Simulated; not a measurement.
# One crystal, many levels of theory: WS2/WS2 (bilayer of trigonal-prismatic sheets, stacked parallel)

Wanted: a ladder of band gaps for WS2/WS2 (bilayer of trigonal-prismatic sheets, stacked parallel), cheapest first.

Main program and level: unnamed code; density functionals, hybrids and G0W0, plane waves, PAW.

Most raw output is cut from this account.

## Step 1: The structure

The cell holds 6 atoms: 2 W and 4 S. Cell: a = 3.157 Å, b = 3.157 Å, c = 42.900 Å, α = 90.0°, β = 90.0°, γ = 120.0°. Regions: layer 1 (WS2), 3 atoms (1 W and 2 S); layer 2 (WS2), 3 atoms (1 W and 2 S). Vacuum lies along c.

The structure was relaxed with PBE-D3(BJ). The runs that relaxed it are not among those shown. Spin-orbit coupling is left out unless a step names it. The Coulomb interaction is cut off across the vacuum.

## Step 2: PBE on the 9×9×1 mesh

The cheap functional maps the bands first; the places of the edges decide which points the dearer methods must see.

This step: DFT, PBE, plane waves, PAW; PAW set soft_1.

input.yaml reads:

```yaml
crystal:
  lattice:
    - [3.1569631836, 0.0, 0.0]
    - [-1.5784815918, 2.7340103158, 0.0]
    - [0.0, 0.0, 42.9]
  atoms:
    - { symbol: W, position: [0.3333333333, 0.6666666667, 0.4221039433] }
    - { symbol: S, position: [0.6666666667, 0.3333333333, 0.4588163664] }
    - { symbol: S, position: [0.6666666667, 0.3333333333, 0.385347574] }
    - { symbol: W, position: [0.3333333333, 0.6666666667, 0.5778960567] }
    - { symbol: S, position: [0.6666666667, 0.3333333333, 0.614652426] }
    - { symbol: S, position: [0.6666666667, 0.3333333333, 0.5411836336] }
  periodic: [true, true, false]
kpoints:
  mp_grid: { grid: [9, 9, 1] }
  band_path:
    path:
      - [0, 0, 0]
      - [0.5, 0, 0]
      - [0.3333333333333, 0.3333333333333, 0]
      - [0, 0, 0]
    npoints: 10
hamiltonian:
  xc: pbe
  pseudopotentials: { kind: paw, paw: { folder: soft_1 } }
scf:
  occupations: { method: fermi_dirac, width: 0.02 }
  n_extra_bands: 6
output:
  eigenvalues: true
  write_density: true
  write_potential: true
  elf: true
  volumetric_format: npy
```

The run is started by

```sh
$ dft run input.yaml --threads 3 --pin off --max-ram 92160MiB --backend cuda --events-out ev --progress --plain --runs-dir out --devices 1 --max-vram 13GiB
```

Wall time 18 s (1 × NVIDIA H100 80GB HBM3 (shared by 6 runs) with 3 threads of AMD EPYC 7R13 (Zen 3), shared host); peak memory 0.99 GiB.

Numbers from this step:

| Item | Value |
| --- | --- |
| filled bands | 26 |
| gap | 1.661 eV |
| valence top at | Γ |
| conduction bottom at | k = (0.167, 0.167, 0.000) |
| least direct gap | 1.908 eV |
| cell height | 42.9 Å |
| thickness between outer atoms | 9.837 Å |
| ionisation potential (top face) | 5.506 eV |
| electron affinity (top face) | 3.844 eV |

The gap is indirect, with the least direct gap 0.25 eV higher.

## Step 3: PBE+SOC on the 9×9×1 mesh

The many-body steps leave out spin-orbit coupling, so its effect is taken from a two-component run, with twice the bands.

This step: DFT, PBE with spin-orbit coupling, plane waves, PAW; PAW set soft_1.

input.yaml, as its differences from that of step 2:

```diff
@@ -17,18 +17,17 @@
     path:
-      - [0, 0, 0]
-      - [0.5, 0, 0]
-      - [0.3333333333333, 0.3333333333333, 0]
-      - [0, 0, 0]
-    npoints: 10
+      - [0.0, 0.0, 0.0]
+      - [0.5, 0.0, 0.0]
+      - [0.3333333333, 0.3333333333, 0.0]
+      - [0.1666666667, 0.1666666667, 0.0]
+    npoints: 1
 hamiltonian:
   xc: pbe
-  pseudopotentials: { kind: paw, paw: { folder: soft_1 } }
+  pseudopotentials: { kind: paw_fr, paw: { folder: soft_1 } }
 scf:
-  occupations: { method: fermi_dirac, width: 0.02 }
-  n_extra_bands: 6
+  occupations: { method: fixed }
+  n_extra_bands: 12
+magnetization:
+  noncollinear: true
+  spin_orbit: true
 output:
   eigenvalues: true
-  write_density: true
-  write_potential: true
-  elf: true
-  volumetric_format: npy
```

Elapsed: 15 s, on 1 × NVIDIA H100 80GB HBM3 (shared by 6 runs) with 3 threads; peak memory 1 GiB; 14 s of CPU time.

This step gave:

```
gap                             : 1.479 eV
valence top at                  : K
conduction bottom at            : k = (0.167, 0.167, 0.000)
least direct gap                : 1.641 eV
cell height                     : 42.9 Å
thickness between outer atoms   : 9.837 Å
ionisation potential (top face) : 5.444 eV
electron affinity (top face)    : 3.965 eV
```

The gap stands −0.18 eV against PBE, and the valence top moves to (0.333, 0.333, 0.000).

## Step 4: HSE06 on the 9×9×1 mesh

The screened hybrid is the usual rung above semilocal functionals: a quarter of exact exchange, cut off beyond a few ångström.

This step: DFT, HSE06, plane waves, PAW; PAW set soft_1.

input.yaml, as its differences from that of step 3:

```diff
@@ -23,10 +23,7 @@
 hamiltonian:
-  xc: pbe
-  pseudopotentials: { kind: paw_fr, paw: { folder: soft_1 } }
+  xc: hse06
+  pseudopotentials: { kind: paw, paw: { folder: soft_1 } }
 scf:
   occupations: { method: fixed }
-  n_extra_bands: 12
-magnetization:
-  noncollinear: true
-  spin_orbit: true
+  n_extra_bands: 6
 output:
```

Elapsed: 43 s, on 1 × NVIDIA H100 80GB HBM3 (shared by 6 runs) with 3 threads; peak memory 1.9 GiB.

This step gave:

| Item | Value |
| --- | --- |
| gap | 2.254 eV |
| valence top at | Γ |
| conduction bottom at | k = (0.167, 0.167, 0.000) |
| least direct gap | 2.405 eV |
| ionisation potential (top face) | 5.926 eV |
| electron affinity (top face) | 3.673 eV |

The gap stands +0.59 eV against PBE.

## Step 5: G0W0@PBE, 9×9×1 mesh, 601 empty bands, screening to 80 eV, PAW set soft_1 files

G0W0 replaces the xc potential by the self-energy, built once from these orbitals. Only a window of levels is corrected, while the sums run over the empty bands that the input names. This step takes PAW set soft_1 files.

This step: G0W0 on PBE, plane waves, PAW; PAW set soft_1.

input.yaml, as its differences from that of step 4:

```diff
@@ -15,11 +15,4 @@
   mp_grid: { grid: [9, 9, 1] }
-  band_path:
-    path:
-      - [0.0, 0.0, 0.0]
-      - [0.5, 0.0, 0.0]
-      - [0.3333333333, 0.3333333333, 0.0]
-      - [0.1666666667, 0.1666666667, 0.0]
-    npoints: 1
 hamiltonian:
-  xc: hse06
+  xc: pbe
   pseudopotentials: { kind: paw, paw: { folder: soft_1 } }
@@ -27,4 +20,8 @@
   occupations: { method: fixed }
-  n_extra_bands: 6
-output:
-  eigenvalues: true
+  convergence: { dr2_threshold: 1.0e-10 }
+gw:
+  n_empty_bands: 601
+  ecut_chi: 80.0
+  qp_bands: [v2, c2]
+  qp_kpoints: band_edges
+  screening: { model: contour_deformation }
```

Wall time 3.8 min (1 × NVIDIA H100 80GB HBM3 (shared by 6 runs) with 3 threads); peak memory 3 GiB; 6 min of CPU time.

Numbers from this step:

```
bands summed                                 : 627
plane waves in the screening matrix          : 579
G0W0 gap on the mesh                         : 2.391 eV
k of the valence top                         : 0, 0, 0
k of the conduction bottom                   : 0.1111, 0.2222, 0
starting gap on the mesh                     : 1.747 eV
least direct G0W0 gap on the computed points : 2.603 eV
```

The gap on the mesh goes from 1.75 eV to 2.39 eV, a correction of +0.64 eV. Between the two edge states, bare exchange in place of the xc potential would open the gap by 5.00 eV, and correlation takes back 4.35 eV. The start differs from the 1.66 eV found before because this mesh misses an edge.

## Step 6: The ladder

Times are wall times on 1 × NVIDIA H100 80GB HBM3 (shared by 6 runs) with 3 threads of AMD EPYC 7R13 (Zen 3), shared host, good to a factor of about two. G0W0 rows are gaps on the mesh, lowered by the amount that the mesh misses the start's edges, a rough step that assumes the same correction there, and left as they are where G0W0 moved an edge. Each GW time includes its own self-consistent start, and the row with a band path holds that path's cost.

| level | mesh | empty bands, cutoff | gap (eV) | least direct gap (eV) | time |
| --- | --- | --- | --- | --- | --- |
| PBE | 9×9×1 | - | 1.66 | 1.91 | 18 s |
| PBE+SOC | 9×9×1 | - | 1.48 | 1.64 | 15 s |
| HSE06 | 9×9×1 | - | 2.25 | 2.41 | 43 s |
| G0W0@PBE | 9×9×1 | 601, 80 eV | 2.31 | - | 3.8 min |

## Step 7: Results

```yaml
pbe: 1.66 eV
pbe_soc: 1.48 eV
hse06: 2.25 eV
g0w0_pbe: 2.31 eV (627 bands)
how_g0w0_is_read: gap on the mesh, lowered by the amount that the mesh misses the start's edges, a rough step that assumes the same correction there
known_limits: not at the basis limit; coarse mesh for a sheet; no spin-orbit coupling
```

**Reading.** The lowest rung within 0.25 eV of G0W0@PBE is HSE06 (2.25 eV). Of the functionals, HSE06 lies nearest G0W0@PBE (−0.05 eV), at 0.19 times its time. Spin-orbit coupling changes the PBE gap by −0.18 eV; only rows marked SOC hold it. Bands and cutoff are finite, so the gap is not at the basis limit. The miss can reach some tenths of an eV and take either sign; the mesh is an error of its own. The mesh in the plane is coarse for a sheet; gap and any exciton binding can still move on denser ones.

[Paths, hosts, dates, memory and timing lines, banners, echoed tables and standing remarks are left out of the program output.]

[Logs are printed without paths, hosts, clocks, repeated set-up lines and the standing remarks that a program may print on its own settings, such as how far it seeks lower states.]

[Runs of the session that timed out or met a known fault of the program may be left out.]

[Cells called generated may have been cut or substituted from an entry of the Crystallography Open Database or the Materials Project.]

[Hosts, paths, dates, database ids (printed as entryN), source tags and the programs' standing remarks are cut or masked in the printed files.]
